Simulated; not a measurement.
## TiC/MoS2/TaN: the effect of an inserted layer: layer spacing of the electrode, electrode TiC rock salt(111)

PBE+D3(BJ) DFT, plane waves, PAW files.

It takes space group R-3m (No. 166, trigonal). The conventional cell has a = 3.170 Å, b = 3.170 Å, c = 7.314 Å, α = 90.00°, β = 90.00°, γ = 120.00°. Ti has 6 C at 2.20 Å nearest. Nearest to C lie 6 Ti at 2.20 Å. Farther neighbours are not listed.

Step by step:

| step | energy less that of the first step (eV) | largest force component (eV/Å) | pressure (GPa) | volume (Å³) |
| --- | --- | --- | --- | --- |
| 1 | 0.0000 | 0.0000 | -16.35 | 63.65 |
| 2 | -0.0102 | 0.0000 | -13.23 | 62.69 |
| 3 | -0.0111 | 0.0000 | -14.09 | 62.95 |
| 4* | -0.0100 | 0.0000 | -14.10 | 62.95 |
| 5 | -0.0100 | 0.0000 | -14.07 | 62.94 |
| 6* | -0.0100 | 0.0000 | -14.07 | 62.94 |

Relaxation steps marked * repeat the geometry before them on a plane-wave basis chosen anew for their cell, so energy and pressure can jump there.

Forces are held to the 36 operations that the run works with; a distortion that breaks them can't arise in this run.

| conventional cell, symmetrised | before | after | change |
| --- | --- | --- | --- |
| a (Å) | 3.170 | 3.170 | +0.0 % |
| b (Å) | 3.170 | 3.170 | +0.0 % |
| c (Å) | 7.314 | 7.232 | -1.1 % |
| volume (Å³/atom) | 10.61 | 10.49 | -1.1 % |

Final coordinates:

```xyz
6
Lattice="3.1700 0.0000 0.0000 -1.5850 2.7453 0.0000 0.0000 0.0000 7.2322" Properties=species:S:1:pos:R:3 pbc="T T T"
Ti    0.0000    0.0000    0.0000
C     0.0000    1.8302    1.2054
Ti    1.5850    0.9151    2.4107
C     0.0000    0.0000    3.6161
Ti    0.0000    1.8302    4.8214
C     1.5850    0.9151    6.0268
```

Numbers from this step:

```
free energy  : -8259.1691 eV
Fermi energy : 14.21 eV
pressure     : -14.07 GPa
```

Q: Write an input that reproduces this.

The system, level and task follow from the heading and the kind of results. Meshes, cutoffs and thresholds can't be read from the results; these are the ones that the run used.

input.yaml reads:

```yaml
crystal:
  lattice:
    - [3.17, 0.0, 0.0]
    - [-1.585, 2.74530053, 0.0]
    - [0.0, 0.0, 7.3142082553]
  atoms:
    - { symbol: Ti, position: [0.0, 0.0, 0.0] }
    - { symbol: C, position: [0.3333333333, 0.6666666667, 0.1666666667] }
    - { symbol: Ti, position: [0.6666666667, 0.3333333333, 0.3333333333] }
    - { symbol: C, position: [0.0, 0.0, 0.5] }
    - { symbol: Ti, position: [0.3333333333, 0.6666666667, 0.6666666667] }
    - { symbol: C, position: [0.6666666667, 0.3333333333, 0.8333333333] }
kpoints:
  mp_grid: { grid: [12, 12, 4] }
scf:
  occupations: { method: fermi_dirac, width: 0.1 }
  max_iter: 150
hamiltonian:
  xc: pbe
  dispersion: d3bj
relax:
  f_tol: 0.01
  max_steps: 40
  cell: { fix: [a, b, angles] }
```

On the command line:

```bash
> dft run input.yaml --threads 4 --pin off --max-ram 10240MiB --backend cpu --events-out ev --progress --plain --runs-dir out
```

Measured cost: 9 s on 4 threads of Arm Neoverse V1, shared host (cell relaxation, PBE+D3(BJ), TiC, 6 atoms, k-mesh 12×12×4, cutoff 420 eV).

[Logs are printed without paths, hosts, clocks, repeated set-up lines and the standing remarks that a program may print on its own settings, such as how far it seeks lower states.]

[Hosts, paths, dates, database ids (printed as entryN), source tags and the programs' standing remarks are cut or masked in the printed files.]
